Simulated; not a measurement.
# How much does B in Cu(111), 2x2 scatter?

Aim: the resistance that B in Cu(111), 2x2 adds to the host.

Program: an electronic-structure code. Level of theory: plane-wave DFT, PBE, PAW files; ballistic transport by layer matching (Landauer), zero bias; PAW set soft_1, in the first sound run; inputs show where later runs differ. Results are calculated unless marked as measured.

### Step 1. Set-up

The cell holds 45 atoms: 44 Cu and 1 B. Its edges and angles: a = 5.112 Å, b = 5.112 Å, c = 23.005 Å, α = 86.8°, β = 93.2°, γ = 120.0°. It derives from Cu. Regions: lead, 24 atoms (24 Cu); scattering region, 21 atoms (20 Cu and 1 B). The structure is stacked along c, and the current runs across the ab planes.

### Step 2. Transmission at ideal sites

The defect sits in one plane of the supercell, all atoms on ideal sites; the layers about the cell's end are the lead. The mesh across the current, 12×12, is finer than the density's, because channels open and close sharply across the zone. Energies from -0.1 to 0.1 eV in steps of 0.05 eV are too few for the program's thermal sum, so it prints no conductance; for a metal the transmission near the Fermi level serves, at a fraction of the cost.

File input.yaml:

```yaml
crystal:
  lattice:
    - [5.1123254594, 0.0, 0.0]
    - [-2.5561627297, 4.4274037203, 0.0]
    - [-1.2780813649, 0.73790062, 22.9580794202]
  atoms:
    - { symbol: Cu, position: [0.0075757576, 0.9924242424, 0.0454545455] }
    - { symbol: Cu, position: [0.0075757576, 0.4924242424, 0.0454545455] }
    - { symbol: Cu, position: [0.5075757576, 0.9924242424, 0.0454545455] }
    - { symbol: Cu, position: [0.5075757576, 0.4924242424, 0.0454545455] }
    - { symbol: Cu, position: [0.1893939394, 0.3106060606, 0.1363636364] }
    - { symbol: Cu, position: [0.1893939394, 0.8106060606, 0.1363636364] }
    - { symbol: Cu, position: [0.6893939394, 0.3106060606, 0.1363636364] }
    - { symbol: Cu, position: [0.6893939394, 0.8106060606, 0.1363636364] }
    - { symbol: Cu, position: [0.3712121212, 0.1287878788, 0.2272727273] }
    - { symbol: Cu, position: [0.3712121212, 0.6287878788, 0.2272727273] }
    - { symbol: Cu, position: [0.8712121212, 0.1287878788, 0.2272727273] }
    - { symbol: Cu, position: [0.8712121212, 0.6287878788, 0.2272727273] }
    - { symbol: Cu, position: [0.053030303, 0.946969697, 0.3181818182] }
    - { symbol: Cu, position: [0.053030303, 0.446969697, 0.3181818182] }
    - { symbol: Cu, position: [0.553030303, 0.946969697, 0.3181818182] }
    - { symbol: Cu, position: [0.553030303, 0.446969697, 0.3181818182] }
    - { symbol: Cu, position: [0.2348484848, 0.2651515152, 0.4090909091] }
    - { symbol: Cu, position: [0.2348484848, 0.7651515152, 0.4090909091] }
    - { symbol: Cu, position: [0.7348484848, 0.2651515152, 0.4090909091] }
    - { symbol: Cu, position: [0.7348484848, 0.7651515152, 0.4090909091] }
    - { symbol: Cu, position: [0.4166666667, 0.0833333333, 0.5] }
    - { symbol: Cu, position: [0.4166666667, 0.5833333333, 0.5] }
    - { symbol: Cu, position: [0.9166666667, 0.0833333333, 0.5] }
    - { symbol: Cu, position: [0.9166666667, 0.5833333333, 0.5] }
    - { symbol: Cu, position: [0.0984848485, 0.9015151515, 0.5909090909] }
    - { symbol: Cu, position: [0.0984848485, 0.4015151515, 0.5909090909] }
    - { symbol: Cu, position: [0.5984848485, 0.9015151515, 0.5909090909] }
    - { symbol: Cu, position: [0.5984848485, 0.4015151515, 0.5909090909] }
    - { symbol: Cu, position: [0.2803030303, 0.2196969697, 0.6818181818] }
    - { symbol: Cu, position: [0.2803030303, 0.7196969697, 0.6818181818] }
    - { symbol: Cu, position: [0.7803030303, 0.2196969697, 0.6818181818] }
    - { symbol: Cu, position: [0.7803030303, 0.7196969697, 0.6818181818] }
    - { symbol: B, position: [0.2575757576, 0.2424242424, 0.5454545455] }
    - { symbol: Cu, position: [0.4621212121, 0.0378787879, 0.7727272727] }
    - { symbol: Cu, position: [0.4621212121, 0.5378787879, 0.7727272727] }
    - { symbol: Cu, position: [0.9621212121, 0.0378787879, 0.7727272727] }
    - { symbol: Cu, position: [0.9621212121, 0.5378787879, 0.7727272727] }
    - { symbol: Cu, position: [0.1439393939, 0.8560606061, 0.8636363636] }
    - { symbol: Cu, position: [0.1439393939, 0.3560606061, 0.8636363636] }
    - { symbol: Cu, position: [0.6439393939, 0.8560606061, 0.8636363636] }
    - { symbol: Cu, position: [0.6439393939, 0.3560606061, 0.8636363636] }
    - { symbol: Cu, position: [0.3257575758, 0.1742424242, 0.9545454545] }
    - { symbol: Cu, position: [0.3257575758, 0.6742424242, 0.9545454545] }
    - { symbol: Cu, position: [0.8257575758, 0.1742424242, 0.9545454545] }
    - { symbol: Cu, position: [0.8257575758, 0.6742424242, 0.9545454545] }
kpoints:
  mp_grid: { grid: [5, 5, 1] }
hamiltonian:
  xc: pbe
  pseudopotentials: { kind: paw, paw: { folder: soft_1 } }
scf:
  occupations: { method: fermi_dirac, width: 0.1 }
output:
  transmission: { leads: [[0, 4]], kmesh: [12, 12], e_range: [-0.1, 0.1], de: 0.05 }
  write_potential: true
  write_density: true
  volumetric_format: npy
  elf: true
```

Command:

```sh
> dft run input.yaml --threads 4 --pin off --max-ram 15360MiB --backend cpu --events-out ev --progress --plain --runs-dir out
```

Numbers of over 12 decimals in the logs are rounded to 6 here.

What it wrote:

```text
Engine: dft, aarch64-unknown-linux-gnu
Pseudopotentials: kind: paw
Pseudopotential: Cu, paw, valence charge 19, recommended cutoff 420 eV (normal), soft_1/Cu.paw
Pseudopotential: B, paw, valence charge 3, recommended cutoff 420 eV (normal), soft_1/B.paw
Functional definition: PBE
  parameter kappa = 0.804
  parameter beta = 0.066725
  exchange = pbe_x(kappa = kappa, mu = beta*pi^2/3)
  correlation = pbe_c(beta = beta)
Crystal: 45 atoms, lattice volume = 519.641 Å³
Basis set: ecut = 420 eV, 10219 PW (Γ)
Bands: 504, of which v1, the nominal top of the filled ones, is band 420 counted from 1 (419 counted from 0)
Symmetry: 4 space group operations
Space group: C2/m (ITA 12), of the structure as read, at distance tolerance 8.0e-5 Å
k-points: 9 of 25
Non-local potential: Cu, projectors of the file, l = 0: 3, l = 1: 2, l = 2: 3, l = 3: 1
Non-local potential: B, projectors of the file, l = 0: 2, l = 1: 2, l = 2: 1
PAW form: soft (Blöchl's): semilocal exchange-correlation on the pseudo side does not see the compensation charge
PAW one-centre angular grid: Cu, 590 points (default); XC on 64 Gauss nodes
PAW one-centre angular grid: B, 110 points (default); XC on 64 Gauss nodes
Initial density: superposition of atomic densities (chi_scale 0.1, normalization cell, long waves kept (reshape's long-wave potential 0.21 eV rms))
Initial wavefunctions: pseudopotential atomic-orbital guess
Functional: x = pbe(κ = 0.804, μ = 0.219515), c = pbe(β = 0.066725)
SCF iter   1: F=—  HF=-291707.472496 eV  |F-HF|=—  |Δ(HF+E_count)|=         —  Δρ=2.81e-1  dr2=2.91e2  ethr=3.10e-3  ⟨swp⟩=4.8  Hψ=13428  notcnv=0  defer=21
preconditioner: auto → Kerker (q_TF=auto, 2.955 Å⁻¹)  [metal: Δε(μ)=0.036 eV  Ē_g=9.213 eV  σ=0.100 eV  W_gap=0.09  n_scr=240 (ndim 8)  ℏωp=35.9 eV  f_vac=0.000  D(μ)=23.82/eV (n_scr^D=214)]
SCF iter   2: F=—  HF=-291670.345917 eV  |F-HF|=—  |Δ(HF+E_count)|=    3.71e1  Δρ=8.19e-2  dr2=4.51e1  ethr=3.10e-3  ⟨swp⟩=2.0  Hψ=8829  notcnv=0  defer=531
SCF iter   3: F=—  HF=-291662.945690 eV  |F-HF|=—  |Δ(HF+E_count)|=    7.40e0  Δρ=4.91e-2  dr2=1.62e1  ethr=3.10e-3  ⟨swp⟩=2.0  Hψ=5360  notcnv=0  defer=552
SCF iter   4: F=—  HF=-291661.005813 eV  |F-HF|=—  |Δ(HF+E_count)|=    1.94e0  Δρ=1.07e-2  dr2=4.79e0  ethr=1.93e-3  ⟨swp⟩=2.0  Hψ=6384  notcnv=0  defer=552
SCF iter   5: F=—  HF=-291661.357081 eV  |F-HF|=—  |Δ(HF+E_count)|=   3.51e-1  Δρ=4.95e-3  dr2=1.28e0  ethr=5.70e-4  ⟨swp⟩=2.0  Hψ=5357  notcnv=0  defer=561
SCF iter   6: F=—  HF=-291661.349775 eV  |F-HF|=—  |Δ(HF+E_count)|=   7.31e-3  Δρ=7.44e-3  dr2=1.35e0  ethr=1.52e-4  ⟨swp⟩=2.1  Hψ=6107  notcnv=0  defer=561
SCF iter   7: F=—  HF=-291661.313715 eV  |F-HF|=—  |Δ(HF+E_count)|=   3.61e-2  Δρ=1.84e-3  dr2=2.43e-1  ethr=1.52e-4  ⟨swp⟩=1.0  Hψ=3972  notcnv=0  defer=561
SCF iter   8: F=—  HF=-291661.309202 eV  |F-HF|=—  |Δ(HF+E_count)|=   4.51e-3  Δρ=1.10e-3  dr2=4.36e-2  ethr=2.90e-5  ⟨swp⟩=1.0  Hψ=3972  notcnv=0  defer=561
SCF iter   9: F=—  HF=-291661.310751 eV  |F-HF|=—  |Δ(HF+E_count)|=   1.55e-3  Δρ=6.61e-4  dr2=1.41e-2  ethr=5.19e-6  ⟨swp⟩=1.0  Hψ=3972  notcnv=0  defer=561
SCF iter  10: F=—  HF=-291661.310498 eV  |F-HF|=—  |Δ(HF+E_count)|=   2.53e-4  Δρ=1.25e-4  dr2=1.58e-4  ethr=1.69e-6  ⟨swp⟩=1.4  Hψ=4818  notcnv=0  defer=562
SCF iter  11: F=—  HF=-291661.310675 eV  |F-HF|=—  |Δ(HF+E_count)|=   1.77e-4  Δρ=5.32e-5  dr2=5.07e-5  ethr=1.88e-8  ⟨swp⟩=2.0  Hψ=6790  notcnv=0  defer=562
SCF iter  12: F=—  HF=-291661.310554 eV  |F-HF|=—  |Δ(HF+E_count)|=   1.21e-4  Δρ=4.41e-5  dr2=2.36e-5  ethr=6.04e-9  ⟨swp⟩=2.0  Hψ=5850  notcnv=0  defer=562
SCF iter  13: F=—  HF=-291661.310553 eV  |F-HF|=—  |Δ(HF+E_count)|=   1.77e-6  Δρ=2.28e-5  dr2=3.50e-6  ethr=2.81e-9  ⟨swp⟩=2.0  Hψ=5982  notcnv=0  defer=562
SCF iter  14: F=—  HF=-291661.310553 eV  |F-HF|=—  |Δ(HF+E_count)|=   3.13e-8  Δρ=9.76e-6  dr2=1.84e-6  ethr=4.18e-10  ⟨swp⟩=2.0  Hψ=7171  notcnv=0  defer=562
SCF iter  15: F=—  HF=-291661.310553 eV  |F-HF|=—  |Δ(HF+E_count)|=   5.71e-8  Δρ=6.99e-6  dr2=8.16e-7  ethr=2.19e-10  ⟨swp⟩=2.1  Hψ=6110  notcnv=0  defer=562
SCF iter  16: F=-291661.310553 eV  HF=-291661.310553 eV  |F-HF|=4.63e-8  |Δ(HF+E_count)|=   6.11e-8  Δρ=2.71e-6  dr2=4.67e-8  ethr=1.19e-11  ⟨swp⟩=7.3  Hψ=18473  notcnv=0
SCF 1 converged in 16 iterations: F = -291661.310553 eV  dr2 = 4.67e-8
  greatest PAW one-centre occupation: 1.000 electrons in one spin orbital (limit 2), on the Cu atom at site 26 (counted from 0), in its partial waves of l = 0
transmission: 151 of 1505 steps passed
transmission: 303 of 1505 steps passed
[...]
transmission: 1505 of 1505 steps passed
SCF converged after 16 iterations
Free energy (F): -291661.310553 eV
Harris-Foulkes:  -291661.310553 eV  (|F-HF|=4.63e-8)
Internal energy: -291660.819157 eV  (E = F + TS)
E sigma→0 (E₀):  -291661.064855 eV
Entropy (-TS):   -0.491396 eV (-10.920 meV/atom)
Fermi energy:    16.566653 eV
--- Per-component energies (eV) ---
  E_band       = -16039.469355
  E_kinetic    = 11585.552009
  E_local      = -198016.611214  (includes V_loc(G=0)·N_el)
  E_nonlocal   = 39138.378317
  E_hartree    = 83904.782036
  E_xc         = -3078.874314
  E_vxc        = -3972.332957  (∫ρ·V_xc dr)
  E_paw        = -79916.521372  (= ΣΔE_a)
  E_vpaw       = -32584.022264  (= ΣTr[D̂ρ^β])
  E_aug_tail   = 0.045291  (compensation charges beyond the density's cutoff)
  E_ewald      = -145277.569910
  E_smearing   = -0.491396  (= −TS)
  E_closure    = 0.000000  (closes the sum)
  Σ components = -291661.310553   (vs F -291661.310553, Δ=0.00e0)
--- Band table (eV; the first three rows and the last of 9) ---
  k-point 0: bands = [... 416 lower, 16.4782, 16.5061, 16.6387, 16.8831, 16.9616, 17.0460, 17.2089, 17.2143, ... 80 higher]
  k-point 1: bands = [... 416 lower, 16.2136, 16.3146, 16.3660, 16.4156, 16.4598, 16.5714, 16.7037, 16.8546, ... 80 higher]
  k-point 2: bands = [... 416 lower, 16.3198, 16.3876, 16.4262, 16.5293, 16.7056, 16.7653, 16.8281, 16.9810, ... 80 higher]
  k-point 8: bands = [... 416 lower, 16.2997, 16.3591, 16.3643, 16.5146, 16.5675, 16.6549, 16.6929, 17.2331, ... 80 higher]
--- Transmission ---
  basis      : 199 plane waves across, 35 finite elements along
  points     : 43, standing for a mesh of 12 x 12
  energies   : 5 from -0.100000 to 0.100000 eV about the Fermi level, 0.050000 eV apart; the leads are filled to 0.000000 eV, and channels, transmission and decay are at 0.000000 eV
  crystal 0  : Cu4, at the sites [0, 4], period 2.0871 Å, over 22.96 Å; its Hamiltonian steps by up to 1.8 meV
    offset         : up to 0.0000 Å between an atom of the period and one for which it stands
    channels       : 3.145833e0 a spin
    conductance    : none, the energies end too early or step too widely for 300 K: set another output.transmission.e_range or a lower de, or, where they end at an eighth of basis.ecutwfc, a higher one
  junction   : crystal 0 to crystal 0, 1.39 to 22.26 Å
    transmission   : 2.579129e0 a spin
    conductance    : none, the energies end too early or step too widely for 300 K: set another output.transmission.e_range or a lower de, or, where they end at an eighth of basis.ecutwfc, a higher one
```

It took 6 min on 4 threads of Arm Neoverse V1, shared host; peak memory 5.1 GiB.

This run has no spin polarisation although its electron count is odd.

This step gave:

```
free energy                                    : -291661.3106 eV
energy at zero smearing                        : -291661.0649 eV
Fermi energy                                   : 16.57 eV
cell area                                      : 22.63 Å²
transmission per spin nearest the Fermi level  : 2.579
open channels per spin nearest the Fermi level : 3.146
step of the lead's potential                   : 1.8 meV
```

Per spin. The transmission, zone mean by energy, zero at the Fermi level:

```
energy (eV)  transmission, zone mean
    -0.1000                     2.61
    -0.0500                     2.59
     0.0000                     2.58
     0.0500                     2.57
     0.1000                     2.54
```

Per spin. The open channels, zone mean, lead stays at 3.15 for energy from -0.1 to 0.1 eV.

Transmission over k1 and k2. At 0.0000 eV from the Fermi level.

Ten even steps from '_' (1.15) to '@' (3.44):
```
**@@**++++**@@**********
****@@++==++@@**********
**++++%%====%%++++******
**++====++--++====++****
****++==--::::--==++****
@@@@@@%%++::__::++%%@@@@
******++==--::::--==++**
******++====++--++====++
********++++%%====%%++++
************@@++==++@@**
************@@**++++**@@
@@**********@@**********
```
Columns: k1 (b1) from -0.5 to 0.417; rows upwards: k2 (b2) from -0.5 to 0.417.

Open channels over k1 and k2. At 0.0000 eV from the Fermi level.

Values, 12 rows by 12 columns:
```
3.00 4.00 3.00 3.00 3.00 3.00 4.00 3.00 3.00 3.00 3.00 3.00
3.00 3.00 4.00 3.00 3.00 3.00 4.00 3.00 3.00 3.00 3.00 3.00
3.00 3.00 3.00 4.00 3.00 3.00 4.00 3.00 3.00 3.00 3.00 3.00
3.00 3.00 3.00 3.00 3.00 3.00 3.00 3.00 3.00 3.00 3.00 3.00
3.00 3.00 3.00 3.00 3.00 3.00 3.00 3.00 3.00 3.00 3.00 3.00
4.00 4.00 4.00 4.00 3.00 3.00 3.00 3.00 3.00 4.00 4.00 4.00
3.00 3.00 3.00 3.00 3.00 3.00 3.00 3.00 3.00 3.00 3.00 3.00
3.00 3.00 3.00 3.00 3.00 3.00 3.00 3.00 3.00 3.00 3.00 3.00
3.00 3.00 3.00 3.00 3.00 3.00 4.00 3.00 3.00 4.00 3.00 3.00
3.00 3.00 3.00 3.00 3.00 3.00 4.00 3.00 3.00 3.00 4.00 3.00
3.00 3.00 3.00 3.00 3.00 3.00 4.00 3.00 3.00 3.00 3.00 4.00
4.00 3.00 3.00 3.00 3.00 3.00 4.00 3.00 3.00 3.00 3.00 3.00
```
Columns: k1 (b1) from -0.5 to 0.417; rows upwards: k2 (b2) from -0.5 to 0.417.

Electrostatic potential energy in the ca plane at fractional y = 0.220, with atoms of Cu and B within 0.2 Å of it. With pseudopotentials it is smooth inside the atoms' cores, unlike the true potential.

Ten even steps from '0' (-42 eV) to '9' (19 eV), each cell a mean:
```
97301599989999999997436998778998678998899998
97301699999999767998768999999984115999999999
98645899999997313799999999999961003899999999
99989999999994000699999999999961004899999999
89999999999995101799999999999985347999899986
99988999999997536898768999878999889998679984
99644799999999989997436898668999999997679985
97301599989999999997436888778998678998899998
97301699999999767998767667899984115999999999
98645899999997313799986335899961003899999999
99989999999995000699985225899961004899999999
89999999999995101799987447899985347999899986
99988999999997536898767888778999889998679984
99644799999999989997436898668999999997679985
```
Columns run along c (16.0 Å, from fractional 0.17 to 0.87 of the cell; values clipped at the 3rd and 97th percentile), rows up along a (5.1 Å). Atoms in or near the plane, at fractional coordinates: Cu at (0.41, 0.23), Cu at (0.41, 0.73), Cu at (0.68, 0.28), Cu at (0.68, 0.78), B at (0.55, 0.26).

ELF in the ca plane at fractional y = 0.220, with atoms of Cu and B within 0.2 Å of it. It is the smooth field of the valence electrons, not physical close to the nuclei.

Values, 8 rows by 16 columns, each cell a mean:
```
0.19 0.20 0.21 0.18 0.22 0.20 0.21 0.16 0.20 0.18 0.21 0.18 0.17 0.21 0.21 0.20
0.19 0.16 0.22 0.23 0.21 0.23 0.19 0.23 0.22 0.24 0.26 0.33 0.25 0.27 0.25 0.23
0.22 0.22 0.24 0.23 0.21 0.29 0.19 0.23 0.22 0.21 0.23 0.19 0.18 0.21 0.20 0.18
0.19 0.16 0.22 0.20 0.22 0.17 0.21 0.16 0.20 0.18 0.19 0.21 0.22 0.17 0.18 0.17
0.19 0.20 0.21 0.18 0.22 0.19 0.21 0.17 0.40 0.31 0.20 0.17 0.18 0.21 0.21 0.20
0.19 0.16 0.22 0.22 0.22 0.23 0.18 0.32 0.34 0.48 0.25 0.33 0.25 0.27 0.24 0.23
0.22 0.22 0.23 0.23 0.21 0.29 0.18 0.31 0.42 0.45 0.22 0.19 0.18 0.21 0.20 0.18
0.19 0.16 0.22 0.20 0.22 0.17 0.20 0.16 0.34 0.23 0.19 0.21 0.22 0.17 0.18 0.17
```
Columns run along c (16.0 Å, from fractional 0.17 to 0.87 of the cell), rows up along a (5.1 Å). Atoms in or near the plane, at fractional coordinates: Cu at (0.41, 0.23), Cu at (0.41, 0.73), Cu at (0.68, 0.28), Cu at (0.68, 0.78), B at (0.55, 0.26).

Valence density in the ca plane at fractional y = 0.220, with atoms of Cu and B within 0.2 Å of it. It is the smooth field of the valence electrons, not physical close to the nuclei.

Ten steps, logarithmic in the rise over the least value, from '0' (0 e/Å³) to '9' (48 e/Å³), each cell a mean:
```
01466200000000000001342000110001210000100001
01465200000000121001221000000014663000000000
00233100000002564100000000000026984100000000
00000000000003796200000000000026983000000000
00000000000003685200000000000013441000100002
00010000000001342000121000110000100001110013
00233100000000000001342001121000000001210012
01466200000000000001342111110001210000100001
01465200000000121001221111100014663000000000
00233100000002564100011111100026984100000000
00000000000003796200011111100026983000000000
00000000000003685200011111100013441000100002
00010000000001342000121111110000100001110013
00233100000000000001342101121000000001210012
```
Columns run along c (16.0 Å, from fractional 0.17 to 0.87 of the cell), rows up along a (5.1 Å). Atoms in or near the plane, at fractional coordinates: Cu at (0.41, 0.23), Cu at (0.41, 0.73), Cu at (0.68, 0.28), Cu at (0.68, 0.78), B at (0.55, 0.26).

Over the solved energies the transmission per spin lies between 2.54 and 2.61, out of 3.15 channels of the lead on average (up to 3.15).

### Step 3. Resistance at ideal sites

This step: plane-wave DFT, PBE, PAW files; ballistic transport by layer matching (Landauer), zero bias; area resistance of the defect plane and resistivity an atomic per cent; PAW set soft_1.

Numbers from this step:

* area resistance: 0.2039 fΩ m²
* T over the leads' mean channel count: 0.8200
* resistivity per at.% scaled from this dense plane, with the factor 3/4 for isotropic scattering: 2.931 µΩ cm

Averaged over the energies near the Fermi level, 82.0 % of the channels pass, which makes 0.204 fΩ m².

By hand, with T and the leads' channels N averaged over the energies near the Fermi level: RA = A (h/2e²)(1/T − 1/N) = 22.63×10⁻²⁰ m² × 12 906 Ω × (1/2.579 − 1/3.146) = 0.204 fΩ m². Per atomic per cent: RA × A / V_atom × 0.01 × 3/4 = 2.93 µΩ cm, with the host's V_atom = 11.81 Å³.

(Part 1 of 3 ends here.)

[Logs are printed without paths, hosts, clocks, repeated set-up lines and the standing remarks that a program may print on its own settings, such as how far it seeks lower states.]

[Hosts, paths, dates, database ids (printed as entryN), source tags and the programs' standing remarks are cut or masked in the printed files.]
